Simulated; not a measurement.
**Band extrema and thermoelectric coefficients of BN**

How do electrons and holes move in BN? Find the band edges, their curvature and the transport coefficients against doping.

Method: DFT r2SCAN, scalar-relativistic, plane waves, PAW; PAW set soft_1.

### Step 1. Set-up

It takes space group F-43m (No. 216, cubic). The conventional cell has a = 3.616 Å, b = 3.616 Å, c = 3.616 Å, α = 90.00°, β = 90.00°, γ = 90.00°. Nearest to B lie 4 N at 1.57 Å. N has 4 B at 1.57 Å nearest. Farther neighbours and most contacts between anions are not listed.

### Step 2. A first look on a coarse mesh

A coarse mesh with broad smearing shows cheaply whether there is a gap and how far the cell is from rest. The later settings follow from it.

File input.yaml:

```yaml
crystal:
  lattice:
    - [0.0, 1.808, 1.808]
    - [1.808, 0.0, 1.808]
    - [1.808, 1.808, 0.0]
  atoms:
    - { symbol: B, position: [0.0, 0.0, 0.0] }
    - { symbol: "N", position: [0.25, 0.25, 0.25] }
kpoints:
  mp_grid: { grid: [8, 8, 8] }
hamiltonian:
  xc: r2scan
  pseudopotentials: { kind: paw, paw: { folder: soft_1 } }
scf:
  occupations: { method: gaussian, width: 0.1 }
output:
  forces: true
  stress: true
  eigenvalues: true
basis:
  ecutwfc: 600.0
```

On the command line:

```bash
$ dft run input.yaml --threads 4 --pin off --max-ram 9216MiB --backend cpu --events-out ev --progress --plain --runs-dir out
```

Numbers of over 12 decimals in the logs are rounded to 6 here.

Log:

```text
Engine: dft, x86_64-unknown-linux-gnu
Pseudopotentials: kind: paw
Pseudopotential: B, paw, valence charge 3, recommended cutoff 500 eV (meta_gga), soft_1/B.paw
Pseudopotential: N, paw, valence charge 5, recommended cutoff 500 eV (meta_gga), soft_1/N.paw
Functional definition: r2SCAN
  parameter k0 = 0.174
  parameter k1 = 0.065
  parameter a1 = 4.9479
  exchange = r2scan_x(k0 = k0, k1 = k1, a1 = a1)
  correlation = r2scan_c
Crystal: 2 atoms, lattice volume = 11.820 Å³
Basis set: ecut = 600 eV, 411 PW (Γ), exchange–correlation on 96×96×96 points (64 copies of the dense FFT grid, shifted against one another)
Bands: 8, of which v1, the nominal top of the filled ones, is band 4 counted from 1 (3 counted from 0)
Symmetry: 24 space group operations
Space group: F-43m (ITA 216), of the structure as read, at distance tolerance 2.3e-5 Å
k-points: 29 of 512 (time reversal used)
Non-local potential: B, projectors of the file, l = 0: 2, l = 1: 2, l = 2: 1
Non-local potential: N, projectors of the file, l = 0: 2, l = 1: 2, l = 2: 1
PAW form: soft (Blöchl's): semilocal exchange-correlation on the pseudo side does not see the compensation charge
PAW frozen core: B, regenerated for the run's functional (the file was generated under x = pbe(κ = 0.804, μ = 0.219515), c = pbe(β = 0.066725))
PAW frozen core: N, regenerated for the run's functional (the file was generated under x = pbe(κ = 0.804, μ = 0.219515), c = pbe(β = 0.066725))
PAW one-centre angular grid: B, 302 points (default); XC on 223 of its mesh's 2233 points in the sphere
PAW one-centre angular grid: N, 302 points (default); XC on 160 Gauss nodes
Initial density: superposition of atomic densities (chi_scale 0.1, normalization cell, long waves kept (reshape's long-wave potential 0.00 eV rms))
Initial wavefunctions: pseudopotential atomic-orbital guess
Functional: x = r2scan, c = r2scan; τ floored in thin density (d = 2e-4 eV/Å³)
SCF iter   1: F=—  HF=-544.259064 eV  |F-HF|=—  |Δ(HF+E_count)|=         —  Δρ=1.45e-1  dr2=2.00e0  dr2_τ=4.86e-1  ethr=3.10e-3  ⟨swp⟩=4.2  Hψ=1519  notcnv=0
preconditioner: auto → none  [insulator: Δε(μ)=5.897 eV  Ē_g=21.636 eV  σ=0.100 eV  W_gap=1.00  n_scr=0 (ndim 8)  ℏωp=30.5 eV  f_vac=0.000  D(μ)=0.00/eV (n_scr^D=0)  ε∞_Penn≈3.0]
SCF iter   2: F=—  HF=-543.976660 eV  |F-HF|=—  |Δ(HF+E_count)|=   2.82e-1  Δρ=6.13e-2  dr2=2.19e-1  dr2_τ=5.81e-2  ethr=3.10e-3  ⟨swp⟩=2.1  Hψ=699  notcnv=0
SCF iter   3: F=—  HF=-544.004385 eV  |F-HF|=—  |Δ(HF+E_count)|=   2.77e-2  Δρ=2.49e-2  dr2=3.90e-2  dr2_τ=3.18e-3  ethr=2.74e-3  ⟨swp⟩=2.0  Hψ=348  notcnv=0
SCF iter   4: F=—  HF=-544.010482 eV  |F-HF|=—  |Δ(HF+E_count)|=   6.10e-3  Δρ=2.18e-3  dr2=1.92e-4  dr2_τ=4.18e-5  ethr=4.88e-4  ⟨swp⟩=3.0  Hψ=462  notcnv=0
SCF iter   5: F=—  HF=-544.010606 eV  |F-HF|=—  |Δ(HF+E_count)|=   1.24e-4  Δρ=2.89e-4  dr2=6.80e-6  dr2_τ=3.56e-7  ethr=2.39e-6  ⟨swp⟩=2.4  Hψ=361  notcnv=0
SCF iter   6: F=—  HF=-544.010610 eV  |F-HF|=—  |Δ(HF+E_count)|=   3.98e-6  Δρ=2.21e-5  dr2=2.78e-8  dr2_τ=2.81e-9  ethr=1.25e-9  ⟨swp⟩=4.6  Hψ=1404  notcnv=0
SCF iter   7: F=-544.010610 eV  HF=-544.010610 eV  |F-HF|=8.74e-10  |Δ(HF+E_count)|=   1.42e-8  Δρ=3.80e-6  dr2=1.24e-9  dr2_τ=1.27e-10  ethr=3.47e-10  ⟨swp⟩=2.0  Hψ=808  notcnv=0
SCF 1 converged in 7 iterations: F = -544.010610 eV  dr2 = 1.24e-9
  greatest PAW one-centre occupation: 0.800 electrons in one spin orbital (limit 2), on the N atom at site 1 (counted from 0), in its partial waves of l = 0
SCF converged after 7 iterations
Free energy (F): -544.010610 eV
Harris-Foulkes:  -544.010610 eV  (|F-HF|=8.74e-10)
Internal energy: -544.010610 eV  (E = F + TS)
E sigma→0 (E₀):  -544.010610 eV
Fermi energy:    13.478043 eV
--- Per-component energies (eV) ---
  E_band       = 21.765849
  E_kinetic    = 183.893082
  E_local      = -158.984263  (includes V_loc(G=0)·N_el)
  E_nonlocal   = 41.575221
  E_hartree    = 49.569397
  E_xc         = -91.928466
  E_vxc        = -126.555650  (∫ρ·V_xc dr)
  E_paw        = -209.802063  (= ΣΔE_a)
  E_vpaw       = -24.205699  (= ΣTr[D̂ρ^β])
  E_aug_tail   = 0.000027  (compensation charges beyond the density's cutoff)
  E_vtau       = 6.903898  (kinetic-family band-sum trace: ∫τ·v_τ [+ j·A + Jᵃ·Aᵃ] dr)
  E_ewald      = -358.285539
  E_core_change = -0.048007  (= ΣΔE_core)
  E_smearing   = -0.000000  (= −TS)
  E_closure    = -0.000000  (closes the sum)
  Σ components = -544.010610   (vs F -544.010610, Δ=0.00e0)
--- Forces (eV/Å), atoms counted from 1 ---
  atom   1  B      0.00000000    -0.00000000     0.00000000
  atom   2  N     -0.00000000    -0.00000000    -0.00000000
  max |Σ_I F_I| component: 5.27e-16 eV/Å
--- Stress (GPa, compression-positive) ---
       -2.321630       0.000000      -0.000000
       -0.000000      -2.321630       0.000000
       -0.000000       0.000000      -2.321630
  P = ⅓ Tr σ = -2.3216 GPa (-23.216 kbar)
--- Band table (eV; the first three rows and the last of 29) ---
  k-point 0: bands = ["-10.2972", "10.9847", "10.9847", "10.9847", "20.5356", "20.5356", "20.5356", "21.9815"]
  k-point 1: bands = ["-9.9055", "9.0270", "10.5936", "10.5936", "20.8909", "21.1331", "21.1331", "23.2623"]
  k-point 2: bands = ["-8.7717", "5.2710", "9.8193", "9.8193", "21.2992", "22.1234", "22.1234", "25.5058"]
  k-point 28: bands = ["-4.3026", "3.0186", "3.7901", "4.3175", "21.3261", "25.2235", "26.4532", "26.5328"]
```

Run time: 1.2 s. Hardware: 4 threads of AMD EPYC (Zen 3), shared host; peak memory 0.34 GiB; 3.1 s of CPU time.

Reading the cycles: dr2 is the Hartree energy of the density residual (eV), the measure of convergence; HF is the Harris–Foulkes estimate of the energy, which meets the free energy F at convergence.

A gap read on the k-mesh alone can miss the band edges.

Numbers from this step:

```
free energy                         : -544.0106 eV
pressure                            : -2.322 GPa
energy per atom                     : -272.0053 eV
volume per atom                     : 5.910 Å³/atom
VBM k                               : 0, 0, 0
CBM k                               : 0, -0.5, -0.5
gap on the ground-state mesh        : 4.987 eV
direct gap on the ground-state mesh : 9.551 eV
```

The cell starts stretched (-2.3 GPa), and the mesh shows a gap of 4.99 eV.

### Step 3. Relaxing the structure

Gaps and masses hang on the geometry, which is therefore relaxed at this level first.

input.yaml, the sections that differ from step 2:

```yaml
kpoints:
  mp_grid: { grid: [10, 10, 10] }
scf:
  occupations: { method: gaussian, width: 0.02 }
relax:
  adjacent_minimum: "off"
  f_tol: 0.005
  max_steps: 80
  cell: { stress_tol: 0.05 }
# crystal, hamiltonian, output, basis: as in step 2
```

Log:

```text
[...]
Crystal: 2 atoms, lattice volume = 11.820 Å³
Basis set: ecut = 600 eV, 411 PW (Γ), exchange–correlation on 96×96×96 points (64 copies of the dense FFT grid, shifted against one another)
Bands: 8, of which v1, the nominal top of the filled ones, is band 4 counted from 1 (3 counted from 0)
Symmetry: 24 space group operations
[...]
k-points: 47 of 1000 (time reversal used)
[...]
SCF iter   1: F=—  HF=-544.259205 eV  |F-HF|=—  |Δ(HF+E_count)|=         —  Δρ=1.45e-1  dr2=2.00e0  dr2_τ=4.86e-1  ethr=3.10e-3  ⟨swp⟩=4.9  Hψ=2550  notcnv=0
[...]
SCF iter   7: F=-544.010846 eV  HF=-544.010846 eV  |F-HF|=1.19e-9  |Δ(HF+E_count)|=   1.53e-8  Δρ=4.45e-6  dr2=1.67e-9  dr2_τ=2.00e-10  ethr=3.80e-10  ⟨swp⟩=2.0  Hψ=1316  notcnv=0
SCF 1 converged in 7 iterations: F = -544.010846 eV  dr2 = 1.67e-9
[...]
relax step   1: F+E_penalty+E_count = -544.01084636 eV  Δ(F+E_penalty+E_count) = +0.000e0 eV  max|allowed force component| = 3.654e-16 eV/Å  Δτ_max = 0.0000 Å  P = -2.324 GPa  Ω = 11.820 Å³  (7 SCF iters, dr2 threshold 1.00e-7 eV, accepted)
Crystal: 2 atoms, lattice volume = 11.779 Å³
[...]
iter 1 solved again at ethr=8.51e-7 eV; its pass at ethr=3.10e-3 eV (dr2=6.81e-5 eV) is discarded
[...]
SCF iter   4: F=-544.011294 eV  HF=-544.011295 eV  |F-HF|=3.80e-9  |Δ(HF+E_count)|=   2.92e-8  Δρ=1.84e-5  dr2=1.56e-8  dr2_τ=2.47e-9  ethr=2.50e-9  ⟨swp⟩=5.0  Hψ=1880  notcnv=0
SCF 2 converged in 4 iterations: F = -544.011294 eV  dr2 = 1.56e-8
relax step   2: F+E_penalty+E_count = -544.01129450 eV  Δ(F+E_penalty+E_count) = -4.481e-4 eV  max|allowed force component| = 2.180e-16 eV/Å  Δτ_max = 0.0000 Å  P = -0.973 GPa  Ω = 11.779 Å³  energy of the carried Pulay correction = +2.205e-5 eV  (4 SCF iters, dr2 threshold 2.00e-7 eV, accepted)
Crystal: 2 atoms, lattice volume = 11.749 Å³
Basis set: ecut = 600 eV, 387 PW (Γ), exchange–correlation on 96×96×96 points (64 copies of the dense FFT grid, shifted against one another)
[...]
SCF iter   4: F=-544.011400 eV  HF=-544.011400 eV  |F-HF|=1.88e-9  |Δ(HF+E_count)|=   9.57e-9  Δρ=1.34e-5  dr2=8.25e-9  dr2_τ=1.33e-9  ethr=2.50e-9  ⟨swp⟩=5.0  Hψ=1872  notcnv=0
SCF 3 converged in 4 iterations: F = -544.011400 eV  dr2 = 8.25e-9
relax step   3: F+E_penalty+E_count = -544.01140014 eV  Δ(F+E_penalty+E_count) = -1.056e-4 eV  max|allowed force component| = 2.018e-16 eV/Å  Δτ_max = 0.0000 Å  P = +0.006 GPa  Ω = 11.749 Å³  energy of the carried Pulay correction = +3.789e-5 eV  (4 SCF iters, dr2 threshold 2.00e-7 eV, accepted)
[...]
SCF iter   4: F=-544.011362 eV  HF=-544.011362 eV  |F-HF|=5.68e-13  |Δ(HF+E_count)|=  7.32e-10  Δρ=8.22e-8  dr2=3.11e-13  dr2_τ=1.25e-13  ethr=1.00e-12  ⟨swp⟩=4.0  Hψ=1631  notcnv=0
SCF 4 converged in 4 iterations: F = -544.011362 eV  dr2 = 3.11e-13
relax step   4: F+E_penalty+E_count = -544.01136238 eV  Δ(F+E_penalty+E_count) = +3.777e-5 eV  max|allowed force component| = 1.156e-16 eV/Å  Δτ_max = 0.0000 Å  P = +0.005 GPa  Ω = 11.749 Å³  stress off target by 5.06e-3 GPa  SCF on the basis re-selected at this cell (its energy is not comparable with the rows above)  (4 SCF iters)
basis re-selected at this cell: Δ(F+E_penalty+E_count) = +3.777e-5 eV, ΔP = -0.001 GPa vs the last step (what re-selecting the basis moved, of the pressure what is left beyond the Pulay correction that the steps carried, after the strain that the cell walked since its last selection, with what the two solves' SCF thresholds leave and, on support functions, any second-order correction that the steps lacked; it is no m [...]
SCF converged after 4 iterations
Free energy (F): -544.011362 eV
[...]
Internal energy: -544.011362 eV  (E = F + TS)
E sigma→0 (E₀):  -544.011362 eV
Fermi energy:    13.578635 eV
[...]
--- Stress (GPa, compression-positive) ---
        0.005062       0.000000       0.000000
        0.000000       0.005062       0.000000
        0.000000       0.000000       0.005062
  P = ⅓ Tr σ = 0.0051 GPa (0.051 kbar)
--- Band table (eV; the first three rows and the last of 47) ---
[...]
--- Relaxed structure (3 steps of the walk, 3 accepted, 1 SCFs on fresh bases) ---
  F+E_penalty+E_count = -544.01136238 eV   max|allowed force component| = 1.156e-16 eV/Å   (the final SCF, on the basis selected at the relaxed cell)
  cell:  # Å, volume = 11.7493 Å³
    - [0, 1.804375, 1.804375]
    - [1.804375, 0, 1.804375]
    - [1.804375, 1.804375, 0]
  atoms:
    - { symbol: B, position: [0, 0, 0] }
    - { symbol: N, position: [0.25, 0.25, 0.25] }
```

The job ended after 5.1 s (4 threads; peak memory 0.37 GiB; 15 s of CPU time).

The steps of the relaxation:

```
step  energy less that of the first step (eV)  largest force component (eV/Å)  pressure (GPa)  volume (Å³)
   1                                   0.0000                          0.0000           -2.32        11.82
   2                                  -0.0004                          0.0000           -0.97        11.78
   3                                  -0.0006                          0.0000            0.01        11.75
  4*                                  -0.0005                          0.0000            0.01        11.75
```

Relaxation steps marked * repeat the geometry before them on a plane-wave basis chosen anew for their cell, so energy and pressure can jump there.

Forces are held to the 24 operations that the run works with; a distortion that breaks them can't arise in this run.

```
conventional cell, symmetrised  before  after  change
                         a (Å)   3.616  3.609  -0.2 %
                         b (Å)   3.616  3.609  -0.2 %
                         c (Å)   3.616  3.609  -0.2 %
              volume (Å³/atom)    5.91   5.87  -0.6 %
```

The relaxed structure:

```cif
data_structure
_symmetry_space_group_name_H-M 'P 1'
_symmetry_Int_Tables_number 1
_cell_length_a 2.5518
_cell_length_b 2.5518
_cell_length_c 2.5518
_cell_angle_alpha 60.000
_cell_angle_beta 60.000
_cell_angle_gamma 60.000
_cell_volume 11.75
loop_
_atom_site_label
_atom_site_type_symbol
_atom_site_fract_x
_atom_site_fract_y
_atom_site_fract_z
_atom_site_occupancy
B1 B 0.00000 0.00000 0.00000 1
N2 N 0.25000 0.25000 0.25000 1
```

This step gave:

| Quantity | Value |
| --- | --- |
| free energy | -544.0114 eV |
| pressure | 0.005062 GPa |
| energy per atom | -272.0057 eV |
| volume per atom | 5.875 Å³/atom |
| gap on the ground-state mesh | 4.994 eV |
| direct gap on the ground-state mesh | 9.581 eV |

The relaxation ends with a pressure of 0.01 GPa.

### Step 4. Tighter thresholds

The runs that follow take small differences, which need a base closer to rest than an ordinary relaxation gives.

input.yaml, the sections that differ from step 3:

```yaml
crystal:
  lattice:
    - [0.0, 1.804374681, 1.804374681]
    - [1.804374681, 0.0, 1.804374681]
    - [1.804374681, 1.804374681, 0.0]
  atoms:
    - { symbol: B, position: [0.0, 0.0, 0.0] }
    - { symbol: "N", position: [0.25, 0.25, 0.25] }
scf:
  occupations: { method: fixed }
relax:
  adjacent_minimum: "off"
  f_tol: 0.001
  max_steps: 60
  cell: { stress_tol: 0.01 }
# kpoints, hamiltonian, output, basis: as in step 3
```

Log:

```text
[...]
Crystal: 2 atoms, lattice volume = 11.749 Å³
Basis set: ecut = 600 eV, 387 PW (Γ), exchange–correlation on 96×96×96 points (64 copies of the dense FFT grid, shifted against one another)
Bands: 8, of which v1, the nominal top of the filled ones, is band 4 counted from 1 (3 counted from 0)
Symmetry: 24 space group operations
[...]
k-points: 47 of 1000 (time reversal used)
[...]
P = ⅓ Tr σ = 0.0051 GPa (0.051 kbar)
--- Band table (eV; the first three rows and the last of 47) ---
[...]
--- Relaxed structure (1 steps of the walk, 1 accepted, 1 SCFs on fresh bases) ---
[...]
cell:  # Å, volume = 11.7493 Å³
    - [0.0, 1.804374681, 1.804374681]
    - [1.804374681, 0.0, 1.804374681]
    - [1.804374681, 1.804374681, 0.0]
  atoms:
    - { symbol: B, position: [0.0, 0.0, 0.0] }
    - { symbol: N, position: [0.250000, 0.250000, 0.250000] }
[key lines of the parts left out:]
SCF converged after 4 iterations
Free energy (F): -544.011362 eV
Fermi energy:    11.081388 eV
```

Wall time 3 s (4 threads); peak memory 0.37 GiB; 8.7 s of CPU time.

Little changed from the start: no atom moved by 0.005 Å and no cell edge by 0.1 %.

This step gave:

* pressure: 0.005060 GPa

### Step 5. Bands over the whole zone

Transport needs the bands over the whole zone. They are solved at fixed density on 18×18×18 points, with empty bands.

input.yaml, the sections that differ from step 4:

```yaml
kpoints:
  mp_grid: { grid: [10, 10, 10] }
  band_path:
    path:
      - [[0.0, 0.0, 0.0], [-0.5, -0.5, 0.0], [-0.375, -0.375, 0.25]]
      - [[-0.375, 0.0, 0.375], [0.0, 0.0, 0.0], [0.0, 0.0, 0.5], [-0.5, -0.25, 0.25], [-0.5, -0.5, 0.0]]
    npoints: 8
scf:
  occupations: { method: gaussian, width: 0.01 }
  n_extra_bands: 8
output:
  eigenvalues: true
  boltztrap: { nscf_kmesh: [18, 18, 18] }
checkpoint:
  read: start.run
  write: ck
  compress: false
  write_wavefunctions: false
  write_every: 100000
# crystal, hamiltonian, basis: as in step 4
# relax: removed
```

Log:

```text
[...]
Crystal: 2 atoms, lattice volume = 11.749 Å³
Basis set: ecut = 600 eV, 387 PW (Γ), exchange–correlation on 96×96×96 points (64 copies of the dense FFT grid, shifted against one another)
Bands: 12, of which v1, the nominal top of the filled ones, is band 4 counted from 1 (3 counted from 0)
Symmetry: 24 space group operations
[...]
k-points: 47 of 1000 (time reversal used)
[...]
SCF iter   1: F=—  HF=-544.011362 eV  |F-HF|=—  |Δ(HF+E_count)|=         —  Δρ=5.87e-8  dr2=3.24e-13  dr2_τ=6.00e-14  ethr=3.79e-9  ⟨swp⟩=3.0  Hψ=5093  notcnv=0
eigensolver tolerance schedule: the retry pair's looser diagonalisation over-reported the residual by 936960.70 of it (diagonalisation noise at an unbounded share of the residual, at the tolerance the schedule requests for it); recorded, not acted on — ethr = c·dr2/N_el stays at c = 1.0e-1
[...]
SCF iter   2: F=-544.011362 eV  HF=-544.011362 eV  |F-HF|=1.14e-13  |Δ(HF+E_count)|=  2.41e-10  Δρ=4.21e-8  dr2=1.14e-13  dr2_τ=6.76e-14  ethr=1.00e-12  ⟨swp⟩=2.5  Hψ=1187  notcnv=0
SCF 1 converged in 2 iterations: F = -544.011362 eV  dr2 = 1.14e-13
[...]
NSCF: frozen V_eff on 50 k-points
[...]
SCF converged after 2 iterations
Free energy (F): -544.011362 eV
[...]
Internal energy: -544.011362 eV  (E = F + TS)
E sigma→0 (E₀):  -544.011362 eV
Fermi energy:    13.578636 eV
[...]
--- Band table (eV; the first three rows and the last of 47) ---
  k-point 0: bands = [-10.2703, 11.0814, 11.0814, 11.0814, 20.6625, 20.6625, 20.6625, 22.1818, ... 4 higher]
  k-point 1: bands = [-10.0177, 9.7510, 10.8185, 10.8185, 20.9431, 21.0671, 21.0671, 23.0298, ... 4 higher]
  k-point 2: bands = [-9.2752, 6.9053, 10.2250, 10.2250, 21.2981, 21.9040, 21.9040, 24.8397, ... 4 higher]
  k-point 46: bands = [-4.2638, 2.7792, 4.2158, 4.5045, 20.5682, 24.9692, 26.2822, 28.2476, ... 4 higher]
```

Run time: 3.4 s. Hardware: 4 threads; peak memory 0.33 GiB; 11 s of CPU time.

The electronic bands at the labelled points (eV, zero at the Fermi level of the run; v1 is the highest filled band, c1 the lowest empty one):

```
    point      v3      v2     v1    c1
        Γ   -2.50   -2.50  -2.50  7.08
  halfway   -6.72   -5.63  -5.63  4.95
        X  -11.85   -7.62  -7.62  2.50
  halfway  -11.63   -8.70  -7.39  3.48
        U  -11.03  -10.43  -6.75  5.03
jump to K  -11.03  -10.43  -6.75  5.03
  halfway   -8.52   -6.58  -3.66  8.96
        Γ   -2.50   -2.50  -2.50  7.08
  halfway   -8.23   -3.67  -3.67  7.88
        L  -13.62   -4.52  -4.52  8.34
  halfway  -12.59   -7.55  -6.08  7.86
        W  -10.49   -9.74  -9.21  7.87
  halfway  -11.41   -8.47  -8.46  4.63
        X  -11.85   -7.62  -7.62  2.50
```

The electronic bands as a text plot (rows in eV, shown from -10.5 to 8.5 only):

```
    8.1 |                     ++ ++         ++++++  +++++++
    7.3 |+                  ++     +++++++++               +
    6.5 | +++              +                                +
    5.7 |    +
    4.9 |     ++         ++                                  +
    4.1 |       ++      +                                     +
    3.4 |         +    +                                       +
    2.6 |          ++++                                         +
    1.8 |
    1.0 |
    0.2 |
   -0.6 |
   -1.4 |
   -2.2 |*                           ***
   -3.0 | *                      *****  ****
   -3.8 |  **                   *  **       ***
   -4.6 |    *                **   **    **    ******
   -5.4 |    ***            **   **                 **
   -6.1 |       **         *               *         **
   -6.9 |     **  *     ***     ***                    *
   -7.7 |          *****      **                      * *     ***
   -8.5 |       **     *        *           *          * *   **
   -9.3 |               *   **                          * ***
  -10.1 |         *      ***  **             **          **
         Γ           X  U|K            Γ         L        W     X
```

On this path the gap is indirect, 4.99 eV, with the valence top at Γ and the conduction bottom at X. The least direct gap is 9.58 eV.

[end of part 1 of 2]

[Launcher and loader lines and one remark on files are left out of these logs.]

[Logs are printed without paths, hosts, clocks, repeated set-up lines and the standing remarks that a program may print on its own settings, such as how far it seeks lower states.]

[Hosts, paths, dates, database ids (printed as entryN), source tags and the programs' standing remarks are cut or masked in the printed files.]
